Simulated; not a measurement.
# Minibands of CdS/CdSe superlattices

Wanted: band edges and complex bands along the stacking of CdS/CdSe. The crystals are CdS zinc blende(001) and CdSe zinc blende(001), on a common net of side 4.292 Å (+2.2 % and -2.1 % against typed lattice constants near PBE's). Layer spacings come from each crystal relaxed along the normal on that net, and the joins take bond lengths estimated from both crystals. The stacks are then relaxed. The first steps treat the bulk crystals alone. r2SCAN has lattice constants of its own, so the true strain differs.

Method: r2SCAN DFT, plane waves, PAW files, in the first sound run; inputs show where later runs differ.

### Step 1. Set-up

It takes space group I-4m2 (No. 119, tetragonal). Conventional cell: a = 4.292 Å, b = 4.292 Å, c = 5.849 Å, α = 90.00°, β = 90.00°, γ = 90.00°. Nearest to Cd lie 4 S at 2.60 Å. Nearest to S lie 4 Cd at 2.60 Å. Farther neighbours and most contacts between anions are not listed.

### Step 2. Relaxing along the normal, strain 0.0219, crystal CdS zinc blende(001)

The crystal is held to the common net and relaxed along the normal.

input.yaml reads:

```yaml
crystal:
  lattice:
    - [4.292, 0.0, 0.0]
    - [0.0, 4.292, 0.0]
    - [0.0, 0.0, 5.8491367732]
  atoms:
    - { symbol: Cd, position: [0.0, 0.0, 0.0] }
    - { symbol: S, position: [0.5, 0.0, 0.25] }
    - { symbol: Cd, position: [0.5, 0.5, 0.5] }
    - { symbol: S, position: [0.0, 0.5, 0.75] }
kpoints:
  mp_grid: { grid: [6, 6, 4] }
scf:
  occupations: { method: fixed }
  max_iter: 120
hamiltonian:
  xc: r2scan
output: {}
relax:
  f_tol: 0.01
  max_steps: 40
  cell: { fix: [a, b, angles] }
```

On the command line:

```bash
$ dft run input.yaml --threads 4 --pin off --max-ram 10240MiB --backend cpu --events-out ev --progress --plain --runs-dir out
```

Numbers of over 12 decimals in the logs are rounded to 6 here.

Output:

```text
Engine: dft, aarch64-unknown-linux-gnu
Pseudopotentials: kind: paw
Pseudopotential: Cd, paw, valence charge 20, recommended cutoff 500 eV (meta_gga), Cd.paw
Pseudopotential: S, paw, valence charge 6, recommended cutoff 500 eV (meta_gga), S.paw
Functional definition: r2SCAN
  parameter k0 = 0.174
  parameter k1 = 0.065
  parameter a1 = 4.9479
  exchange = r2scan_x(k0 = k0, k1 = k1, a1 = a1)
  correlation = r2scan_c
Crystal: 4 atoms, lattice volume = 107.748 Å³
Basis set: ecut = 500 eV, 2741 PW (Γ), exchange–correlation on 128×128×180 points (64 copies of the dense FFT grid, shifted against one another)
Bands: 32, of which v1, the nominal top of the filled ones, is band 26 counted from 1 (25 counted from 0)
Symmetry: 16 space group operations
Space group: I-4m2 (ITA 119), of the structure as read, at distance tolerance 4.8e-5 Å
k-points: 30 of 144 (time reversal used)
Non-local potential: Cd, projectors of the file, l = 0: 3, l = 1: 2, l = 2: 2, l = 3: 1
Non-local potential: S, projectors of the file, l = 0: 2, l = 1: 2, l = 2: 2
PAW form: soft (Blöchl's): semilocal exchange-correlation on the pseudo side does not see the compensation charge
PAW frozen core: Cd, regenerated for the run's functional (the file was generated under x = pbe(κ = 0.804, μ = 0.219515), c = pbe(β = 0.066725))
PAW frozen core: S, regenerated for the run's functional (the file was generated under x = pbe(κ = 0.804, μ = 0.219515), c = pbe(β = 0.066725))
PAW one-centre angular grid: Cd, 590 points (default); XC on 160 Gauss nodes
PAW one-centre angular grid: S, 302 points (default); XC on 160 Gauss nodes
Initial density: superposition of atomic densities (neutral atoms: chi_scale 0, normalization atom), corrected by the library's trained network
Initial wavefunctions: pseudopotential atomic-orbital guess
Functional: x = r2scan, c = r2scan; τ floored in thin density (d = 2e-4 eV/Å³)
SCF iter   1: F=—  HF=-18351.129692 eV  |F-HF|=—  |Δ(HF+E_count)|=         —  Δρ=5.78e-3  dr2=1.88e-2  dr2_τ=3.03e-2  ethr=1.77e-3  ⟨swp⟩=5.0  Hψ=3266  notcnv=0  defer=116
preconditioner: auto → Resta (q_TF=auto, 2.416 Å⁻¹)  ε∞=4.2  [insulator: Δε(μ)=1.310 eV  Ē_g=12.051 eV  n_scr=28 (ndim 8)  ℏωp=21.5 eV  f_vac=0.154  ε∞_Penn≈4.2]
SCF iter   2: F=—  HF=-18351.146671 eV  |F-HF|=—  |Δ(HF+E_count)|=   1.70e-2  Δρ=3.28e-3  dr2=5.16e-3  dr2_τ=9.34e-4  ethr=3.61e-5  ⟨swp⟩=3.7  Hψ=2054  notcnv=0  defer=120
SCF iter   3: F=—  HF=-18351.148744 eV  |F-HF|=—  |Δ(HF+E_count)|=   2.07e-3  Δρ=6.47e-4  dr2=3.64e-4  dr2_τ=1.87e-5  ethr=9.92e-6  ⟨swp⟩=2.2  Hψ=1025  notcnv=0  defer=90
automatic band count: iteration 3 solves 31 bands in place of 32: the levels show a gap, and the empty bands left out lie too high to hold charge; the band table lists the bands solved (type scf.n_extra_bands for more)
SCF iter   4: F=—  HF=-18351.148885 eV  |F-HF|=—  |Δ(HF+E_count)|=   1.41e-4  Δρ=1.39e-4  dr2=2.61e-5  dr2_τ=1.29e-6  ethr=7.00e-7  ⟨swp⟩=3.0  Hψ=1704  notcnv=0  defer=84
SCF iter   5: F=—  HF=-18351.148889 eV  |F-HF|=—  |Δ(HF+E_count)|=   3.83e-6  Δρ=4.90e-5  dr2=3.46e-6  dr2_τ=9.91e-8  ethr=5.03e-8  ⟨swp⟩=2.0  Hψ=1381  notcnv=0  defer=33
SCF iter   6: F=—  HF=-18351.148891 eV  |F-HF|=—  |Δ(HF+E_count)|=   1.31e-6  Δρ=1.07e-5  dr2=1.90e-7  dr2_τ=5.94e-9  ethr=6.66e-9  ⟨swp⟩=2.9  Hψ=1602  notcnv=0  defer=33
SCF iter   7: F=-18351.148891 eV  HF=-18351.148891 eV  |F-HF|=8.40e-10  |Δ(HF+E_count)|=   1.20e-7  Δρ=2.29e-6  dr2=6.92e-9  dr2_τ=9.22e-10  ethr=1.92e-10  ⟨swp⟩=4.0  Hψ=3097  notcnv=0
SCF 1 converged in 7 iterations: F = -18351.148891 eV  dr2 = 6.92e-9
  greatest PAW one-centre occupation: 1.002 electrons in one spin orbital (limit 2), on the Cd atom at site 2 (counted from 0), in its partial waves of l = 1
relax step   1: F+E_penalty+E_count = -18351.14889070 eV  Δ(F+E_penalty+E_count) = +0.000e0 eV  max|allowed force component| = 2.776e-17 eV/Å  Δτ_max = 0.0000 Å  P = -3.179 GPa  Ω = 107.748 Å³  fix = [a, b, alpha, beta, gamma]  reactions: a -3.428, b -3.428 GPa  (7 SCF iters, dr2 threshold 1.00e-7 eV, accepted)
Crystal: 4 atoms, lattice volume = 103.618 Å³
Basis set: ecut = 500 eV, 2605 PW (Γ), exchange–correlation on 128×128×180 points (64 copies of the dense FFT grid, shifted against one another)
Initial density: handed on by an earlier stage of this run
Initial wavefunctions: those handed on with the density
iter 1 solved again at ethr=6.18e-6 eV; its pass at ethr=3.10e-3 eV (dr2=3.22e-3 eV) is discarded
SCF iter   1: F=—  HF=-18351.015046 eV  |F-HF|=—  |Δ(HF+E_count)|=         —  Δρ=2.21e-3  dr2=3.50e-3  dr2_τ=1.32e-1  ethr=6.18e-6  ⟨swp⟩=2.3  Hψ=4470  notcnv=0  defer=58
automatic band count: iteration 1 solves 30 bands in place of 32: the levels show a gap, and the empty bands left out lie too high to hold charge; the band table lists the bands solved (type scf.n_extra_bands for more)
preconditioner: auto → Resta (q_TF=auto, 2.432 Å⁻¹)  ε∞=4.7  [insulator: Δε(μ)=1.313 eV  Ē_g=11.320 eV  n_scr=28 (ndim 8)  ℏωp=21.9 eV  f_vac=0.134  ε∞_Penn≈4.7]
SCF iter   2: F=—  HF=-18351.190709 eV  |F-HF|=—  |Δ(HF+E_count)|=   1.76e-1  Δρ=1.35e-3  dr2=2.54e-3  dr2_τ=1.69e-4  ethr=6.18e-6  ⟨swp⟩=3.2  Hψ=1935  notcnv=0  defer=60
SCF iter   3: F=—  HF=-18351.190735 eV  |F-HF|=—  |Δ(HF+E_count)|=   2.59e-5  Δρ=7.80e-4  dr2=8.65e-4  dr2_τ=3.37e-5  ethr=4.88e-6  ⟨swp⟩=2.7  Hψ=1372  notcnv=0  defer=60
SCF iter   4: F=—  HF=-18351.190969 eV  |F-HF|=—  |Δ(HF+E_count)|=   2.34e-4  Δρ=2.17e-4  dr2=5.09e-5  dr2_τ=2.97e-6  ethr=1.66e-6  ⟨swp⟩=2.0  Hψ=1500  notcnv=0  defer=60
SCF iter   5: F=—  HF=-18351.191010 eV  |F-HF|=—  |Δ(HF+E_count)|=   4.09e-5  Δρ=1.41e-4  dr2=1.54e-5  dr2_τ=3.03e-7  ethr=9.79e-8  ⟨swp⟩=3.0  Hψ=1440  notcnv=0  defer=11
SCF iter   6: F=—  HF=-18351.191012 eV  |F-HF|=—  |Δ(HF+E_count)|=   1.82e-6  Δρ=6.35e-5  dr2=4.32e-6  dr2_τ=1.64e-7  ethr=2.95e-8  ⟨swp⟩=2.1  Hψ=1620  notcnv=0  defer=23
SCF iter   7: F=—  HF=-18351.191012 eV  |F-HF|=—  |Δ(HF+E_count)|=   3.39e-7  Δρ=2.46e-5  dr2=6.33e-7  dr2_τ=1.48e-8  ethr=8.30e-9  ⟨swp⟩=2.0  Hψ=1067  notcnv=0  defer=30
SCF iter   8: F=-18351.191012 eV  HF=-18351.191012 eV  |F-HF|=1.81e-8  |Δ(HF+E_count)|=   3.51e-8  Δρ=7.86e-6  dr2=6.81e-8  dr2_τ=1.90e-9  ethr=7.69e-10  ⟨swp⟩=4.0  Hψ=3102  notcnv=0
SCF 2 converged in 8 iterations: F = -18351.191012 eV  dr2 = 6.81e-8
relax step   2: F+E_penalty+E_count = -18351.19101193 eV  Δ(F+E_penalty+E_count) = -4.212e-2 eV  max|allowed force component| = 1.874e-16 eV/Å  Δτ_max = 0.0000 Å  P = -1.321 GPa  Ω = 103.618 Å³  energy of the carried Pulay correction = +1.206e-3 eV  fix = [a, b, alpha, beta, gamma]  reactions: a -1.746, b -1.746 GPa  (8 SCF iters, dr2 threshold 4.00e-7 eV, accepted)
Crystal: 4 atoms, lattice volume = 102.736 Å³
Basis set: ecut = 500 eV, 2589 PW (Γ), exchange–correlation on 128×128×180 points (64 copies of the dense FFT grid, shifted against one another)
iter 1 solved again at ethr=3.41e-7 eV; its pass at ethr=3.10e-3 eV (dr2=1.77e-4 eV) is discarded
SCF iter   1: F=—  HF=-18351.184847 eV  |F-HF|=—  |Δ(HF+E_count)|=         —  Δρ=5.31e-4  dr2=1.86e-4  dr2_τ=6.41e-3  ethr=3.41e-7  ⟨swp⟩=2.0  Hψ=4620  notcnv=0  defer=60
automatic band count: iteration 1 solves 30 bands in place of 32: the levels show a gap, and the empty bands left out lie too high to hold charge; the band table lists the bands solved (type scf.n_extra_bands for more)
preconditioner: auto → Resta (q_TF=auto, 2.436 Å⁻¹)  ε∞=4.8  [insulator: Δε(μ)=1.357 eV  Ē_g=11.345 eV  n_scr=28 (ndim 8)  ℏωp=22.0 eV  f_vac=0.136  ε∞_Penn≈4.8]
SCF iter   2: F=—  HF=-18351.192525 eV  |F-HF|=—  |Δ(HF+E_count)|=   7.68e-3  Δρ=3.07e-4  dr2=1.31e-4  dr2_τ=7.94e-6  ethr=3.41e-7  ⟨swp⟩=3.0  Hψ=1878  notcnv=0  defer=60
SCF iter   3: F=—  HF=-18351.192519 eV  |F-HF|=—  |Δ(HF+E_count)|=   6.22e-6  Δρ=1.86e-4  dr2=5.08e-5  dr2_τ=1.59e-6  ethr=2.53e-7  ⟨swp⟩=1.2  Hψ=1008  notcnv=0  defer=60
SCF iter   4: F=—  HF=-18351.192527 eV  |F-HF|=—  |Δ(HF+E_count)|=   8.74e-6  Δρ=5.36e-5  dr2=3.27e-6  dr2_τ=1.51e-7  ethr=9.76e-8  ⟨swp⟩=2.0  Hψ=1440  notcnv=0  defer=60
SCF iter   5: F=—  HF=-18351.192530 eV  |F-HF|=—  |Δ(HF+E_count)|=   2.34e-6  Δρ=3.96e-5  dr2=1.36e-6  dr2_τ=2.53e-8  ethr=6.30e-9  ⟨swp⟩=2.0  Hψ=1440  notcnv=0  defer=60
SCF iter   6: F=-18351.192530 eV  HF=-18351.192530 eV  |F-HF|=7.48e-8  |Δ(HF+E_count)|=   4.90e-8  Δρ=1.62e-5  dr2=2.74e-7  dr2_τ=8.18e-9  ethr=7.69e-10  ⟨swp⟩=2.6  Hψ=3497  notcnv=0
SCF 3 converged in 6 iterations: F = -18351.192530 eV  dr2 = 2.74e-7
relax step   3: F+E_penalty+E_count = -18351.19252970 eV  Δ(F+E_penalty+E_count) = -1.518e-3 eV  max|allowed force component| = 3.036e-17 eV/Å  Δτ_max = 0.0000 Å  P = -0.882 GPa  Ω = 102.736 Å³  energy of the carried Pulay correction = +1.470e-3 eV  fix = [a, b, alpha, beta, gamma]  reactions: a -1.331, b -1.331 GPa  (6 SCF iters, dr2 threshold 4.00e-7 eV, accepted)
Initial wavefunctions: pseudopotential atomic-orbital guess (no wavefunctions were taken with the density)
iter 1 solved again at ethr=7.25e-8 eV; its pass at ethr=3.10e-3 eV (dr2=3.77e-5 eV) is discarded
SCF iter   1: F=—  HF=-18351.191327 eV  |F-HF|=—  |Δ(HF+E_count)|=         —  Δρ=8.12e-5  dr2=1.03e-6  dr2_τ=1.17e-5  ethr=7.25e-8  ⟨swp⟩=3.1  Hψ=5766  notcnv=0  defer=119
preconditioner: auto → Resta (q_TF=auto, 2.436 Å⁻¹)  ε∞=4.3  [insulator: Δε(μ)=1.365 eV  Ē_g=12.169 eV  n_scr=28 (ndim 8)  ℏωp=22.0 eV  f_vac=0.137  ε∞_Penn≈4.3]
SCF iter   2: F=—  HF=-18351.191337 eV  |F-HF|=—  |Δ(HF+E_count)|=   1.06e-5  Δρ=4.19e-5  dr2=2.75e-7  dr2_τ=2.93e-7  ethr=1.99e-9  ⟨swp⟩=3.0  Hψ=1681  notcnv=0  defer=103
SCF iter   3: F=—  HF=-18351.191338 eV  |F-HF|=—  |Δ(HF+E_count)|=   6.34e-7  Δρ=2.34e-6  dr2=3.25e-9  dr2_τ=1.07e-9  ethr=5.29e-10  ⟨swp⟩=2.0  Hψ=1441  notcnv=0  defer=103
SCF iter   4: F=—  HF=-18351.191338 eV  |F-HF|=—  |Δ(HF+E_count)|=   2.71e-9  Δρ=5.33e-7  dr2=2.48e-10  dr2_τ=6.76e-11  ethr=6.26e-12  ⟨swp⟩=2.0  Hψ=1581  notcnv=0  defer=103
SCF iter   5: F=-18351.191338 eV  HF=-18351.191338 eV  |F-HF|=3.27e-11  |Δ(HF+E_count)|=  1.38e-10  Δρ=1.81e-7  dr2=3.35e-11  dr2_τ=5.21e-12  ethr=1.00e-12  ⟨swp⟩=4.0  Hψ=3180  notcnv=0
SCF 4 converged in 5 iterations: F = -18351.191338 eV  dr2 = 3.35e-11
relax step   4: F+E_penalty+E_count = -18351.19133774 eV  Δ(F+E_penalty+E_count) = +1.192e-3 eV  max|allowed force component| = 3.209e-17 eV/Å  Δτ_max = 0.0000 Å  P = -0.891 GPa  Ω = 102.736 Å³  fix = [a, b, alpha, beta, gamma]  reactions: a -1.336, b -1.336 GPa  stress off target by 1.28e-3 GPa on what of the cell is left free  SCF on the basis re-selected at this cell (its energy is not comparable with the rows above)  (5 SCF iters)
basis re-selected at this cell: Δ(F+E_penalty+E_count) = +1.192e-3 eV, ΔP = -0.009 GPa vs the last step (what re-selecting the basis moved, of the pressure what is left beyond the Pulay correction that the steps carried, after the strain that the cell walked since its last selection, with what the two solves' SCF thresholds leave and, on support functions, any second-order correction that the steps lacked; it is no m [...]
SCF converged after 5 iterations
Free energy (F): -18351.191338 eV
Harris-Foulkes:  -18351.191338 eV  (|F-HF|=3.27e-11)
Internal energy: -18351.191338 eV  (E = F + TS)
E sigma→0 (E₀):  -18351.191338 eV
Fermi energy:    6.292822 eV
--- Per-component energies (eV) ---
  E_band       = -1088.673922
  E_kinetic    = 1222.660402
  E_local      = -8125.216882  (includes V_loc(G=0)·N_el)
  E_nonlocal   = 126.361699
  E_hartree    = 3728.698510
  E_xc         = -519.355287
  E_vxc        = -679.631141  (∫ρ·V_xc dr)
  E_paw        = -9431.962538  (= ΣΔE_a)
  E_vpaw       = -1133.680302  (= ΣTr[D̂ρ^β])
  E_aug_tail   = 0.000013  (compensation charges beyond the density's cutoff)
  E_vtau       = 43.435528  (kinetic-family band-sum trace: ∫τ·v_τ [+ j·A + Jᵃ·Aᵃ] dr)
  E_ewald      = -5351.028180
  E_core_change = -1.349075  (= ΣΔE_core)
  E_smearing   = -0.000000  (= −TS)
  E_closure    = -0.000000  (closes the sum)
  Σ components = -18351.191338   (vs F -18351.191338, Δ=0.00e0)
--- Forces (eV/Å), atoms counted from 1 ---
  atom   1  Cd     0.00000000    -0.00000000    -0.00000000
  atom   2  S     -0.00000000     0.00000000    -0.00000000
  atom   3  Cd     0.00000000    -0.00000000    -0.00000000
  atom   4  S     -0.00000000     0.00000000    -0.00000000
  max |Σ_I F_I| component: 9.71e-17 eV/Å
--- Stress (GPa, compression-positive) ---
       -1.336304       0.000000       0.000000
        0.000000      -1.336304      -0.000000
        0.000000      -0.000000      -0.001275
  P = ⅓ Tr σ = -0.8913 GPa (-8.913 kbar)
--- Relaxed structure (3 steps of the walk, 3 accepted, 1 SCFs on fresh bases) ---
  F+E_penalty+E_count = -18351.19133774 eV   max|allowed force component| = 3.209e-17 eV/Å   (the final SCF, on the basis selected at the relaxed cell)
  cell:  # Å, volume = 102.7361 Å³
    - [4.292, 0.0, 0]
    - [0.0, 4.292, 0]
    - [0, 0, 5.577038]
  atoms:
    - { symbol: Cd, position: [0, 0, 0.0] }
    - { symbol: S, position: [0.5, 0, 0.25] }
    - { symbol: Cd, position: [0.5, 0.5, 0.5] }
    - { symbol: S, position: [0, 0.5, 0.75] }
```

Elapsed: 16 s, on 4 threads of Arm Neoverse V2, shared host; peak memory 0.56 GiB.

Relaxation path:

```csv
step,energy less that of the first step (eV),largest force component (eV/Å),pressure (GPa),volume (Å³)
1,0.0000,0.0000,-3.18,107.75
2,-0.0421,0.0000,-1.32,103.62
3,-0.0436,0.0000,-0.88,102.74
4*,-0.0424,0.0000,-0.89,102.74
```

Relaxation steps marked * repeat the geometry before them on a plane-wave basis chosen anew for their cell, so energy and pressure can jump there.

Forces are held to the 16 operations that the run works with; a distortion that breaks them can't arise in this run.

| conventional cell, symmetrised | before | after | change |
| --- | --- | --- | --- |
| a (Å) | 4.292 | 4.292 | +0.0 % |
| b (Å) | 4.292 | 4.292 | +0.0 % |
| c (Å) | 5.849 | 5.577 | -4.7 % |
| volume (Å³/atom) | 26.94 | 25.68 | -4.7 % |

Final coordinates:

```xyz
4
Lattice="4.2920 0.0000 0.0000 0.0000 4.2920 0.0000 0.0000 0.0000 5.5770" Properties=species:S:1:pos:R:3 pbc="T T T"
Cd    0.0000    0.0000    0.0000
S     2.1460    0.0000    1.3943
Cd    2.1460    2.1460    2.7885
S     0.0000    2.1460    4.1828
```

Numbers from this step:

- free energy: -18351.1913 eV
- Fermi energy: 6.293 eV
- pressure: -0.8913 GPa

### Step 3. Band edges, strain 0.0219, crystal CdS zinc blende(001)

The band edges of this cell are searched, off the mesh as well.

Edit input.yaml of step 2 so:

```diff
@@ -4,3 +4,3 @@
     - [0.0, 4.292, 0.0]
-    - [0.0, 0.0, 5.8491367732]
+    - [0.0, 0.0, 5.577037831]
   atoms:
@@ -12,2 +12,3 @@
   mp_grid: { grid: [6, 6, 4] }
+  band_path: { path: [VBM, CBM], npoints: 24 }
 scf:
@@ -17,6 +18,7 @@
   xc: r2scan
-output: {}
-relax:
-  f_tol: 0.01
-  max_steps: 40
-  cell: { fix: [a, b, angles] }
+output:
+  eigenvalues: true
+checkpoint:
+  write: CdS.run
+  compress: false
+  write_wavefunctions: false
```

Output:

```text
[...]
Crystal: 4 atoms, lattice volume = 102.736 Å³
Basis set: ecut = 500 eV, 2589 PW (Γ), exchange–correlation on 128×128×180 points (64 copies of the dense FFT grid, shifted against one another)
Bands: 32, of which v1, the nominal top of the filled ones, is band 26 counted from 1 (25 counted from 0)
Symmetry: 16 space group operations
[...]
k-points: 30 of 144 (time reversal used)
[...]
SCF iter   1: F=—  HF=-18351.169304 eV  |F-HF|=—  |Δ(HF+E_count)|=         —  Δρ=5.88e-3  dr2=1.86e-2  dr2_τ=3.14e-2  ethr=1.77e-3  ⟨swp⟩=5.0  Hψ=3271  notcnv=0  defer=115
[...]
SCF iter   7: F=-18351.191338 eV  HF=-18351.191338 eV  |F-HF|=2.17e-9  |Δ(HF+E_count)|=   9.92e-8  Δρ=2.24e-6  dr2=5.38e-9  dr2_τ=8.21e-10  ethr=1.92e-10  ⟨swp⟩=8.1  Hψ=3494  notcnv=0
SCF 1 converged in 7 iterations: F = -18351.191338 eV  dr2 = 5.38e-9
[...]
NSCF: frozen V_eff on 40 k-points
[...]
SCF converged after 7 iterations
Free energy (F): -18351.191338 eV
[...]
Internal energy: -18351.191338 eV  (E = F + TS)
E sigma→0 (E₀):  -18351.191338 eV
Fermi energy:    6.292802 eV
[...]
--- Band table (eV; the first three rows and the last of 30) ---
  k-point 0: bands = [... 22 lower, 4.1589, 6.0767, 6.0767, 6.2928, 7.6583, 9.9029, 10.3783, 13.2689, ... 2 higher]
  k-point 1: bands = [... 22 lower, 4.4126, 5.3139, 5.7564, 5.7564, 8.8199, 10.2148, 10.5262, 12.4154, ... 2 higher]
  k-point 2: bands = [... 22 lower, 5.0527, 5.0527, 5.0527, 5.0527, 10.1862, 10.1862, 11.1468, 11.1468, ... 2 higher]
  k-point 29: bands = [... 22 lower, 3.9883, 3.9883, 4.1062, 4.1062, 12.1243, 12.1243, 12.1548, 12.1548, ... 2 higher]
```

The job ended after 14 s (4 threads; peak memory 0.54 GiB).

This step gave:

* gap on the k-mesh: 1.366 eV
* gap on path: 1.366 eV, by band count; negative where bands overlap
* edge places on path: 0, 0 1/A along the path

Levels at VBM (eV): -7.98, -7.82, -7.69, -7.69, -7.57, -7.55, -7.47, -7.03, -3.60, -2.13, -2.13, -0.22, -0.22, 0.00, 1.37, 3.61, 4.09, 6.98, 6.98, 6.98.

The searched edges give 1.37 eV, as on the mesh.

(Continued in part 2 of 4.)

[Logs are printed without paths, hosts, clocks, repeated set-up lines and the standing remarks that a program may print on its own settings, such as how far it seeks lower states.]

[Hosts, paths, dates, database ids (printed as entryN), source tags and the programs' standing remarks are cut or masked in the printed files.]
